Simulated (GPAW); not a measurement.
Two runs on HfS2 (1T monolayer).

The cell holds 3 atoms: 1 Hf and 2 S. Its edges and angles: a = 3.565 Å, b = 3.565 Å, c = 14.300 Å, α = 90.0°, β = 90.0°, γ = 120.0°. Vacuum lies along c.

```
Hf S
1.0
     3.56491    0.00000    0.00000
    -1.78246    3.08731    0.00000
     0.00000    0.00000   14.30000
Hf S
1 2
Direct
  0.00000 0.00000 0.50000
  0.33333 0.66667 0.60063
  0.66667 0.33333 0.39937
```

The structure was relaxed with LDA. The runs that relaxed it are not among those shown. Spin-orbit coupling is left out unless a run names it.

The first (GPAW, one-shot HSE06 on LDA, PAW, 9×9×1 mesh, static) moved the gap on the mesh from 1.02 eV to 2.16 eV.

What gap does the second give (GPAW, G0W0 on LDA, PAW, 9×9×1 mesh, 118 bands, screening to 48 eV, full frequency, Hilbert transform)?

2.43 eV, that is +0.27 eV from the first. The hybrid holds a fixed share of exchange, while G0W0 computes the screening of this system.

These stock PAW sets were not made for GW; the filled d or f shell of Hf lies in the frozen core, which bears on start and correction.

In the G0W0 run levels were corrected at 2 k points alone, so a gap called «on the mesh» is the least over those, and an edge elsewhere would be missed.

Measured cost of this study's runs, whether or not they are used above (GPAW, HfS2, 3 atoms, cutoff 450 eV), all on 4 MPI ranks of Arm Neoverse V1, shared host:

| run | level | k-mesh | bands | screening cutoff | frequencies | wall time |
| --- | --- | --- | --- | --- | --- | --- |
| SCF | LDA | 12×12×1 | – | – | – | 11 s |
| states at fixed density | LDA | 9×9×1 | 265 | – | – | 2 min |
| G0W0 | LDA | 9×9×1 | 118 | 48 eV | full frequency | 2.4 min |
| hybrid levels | HSE06 on LDA | 9×9×1 | – | – | – | 5.3 s |

Each time is that of one step. Some steps read the files of earlier runs, which need not all be listed here.

[Paths, hosts, dates, memory and timing lines, banners, echoed tables and standing remarks are left out of the program output.]

[Logs are printed without paths, hosts, clocks, repeated set-up lines and the standing remarks that a program may print on its own settings, such as how far it seeks lower states.]

[Runs of the session that timed out or met a known fault of the program may be left out.]

[Hosts, paths, dates, database ids (printed as entryN), source tags and the programs' standing remarks are cut or masked in the printed files.]
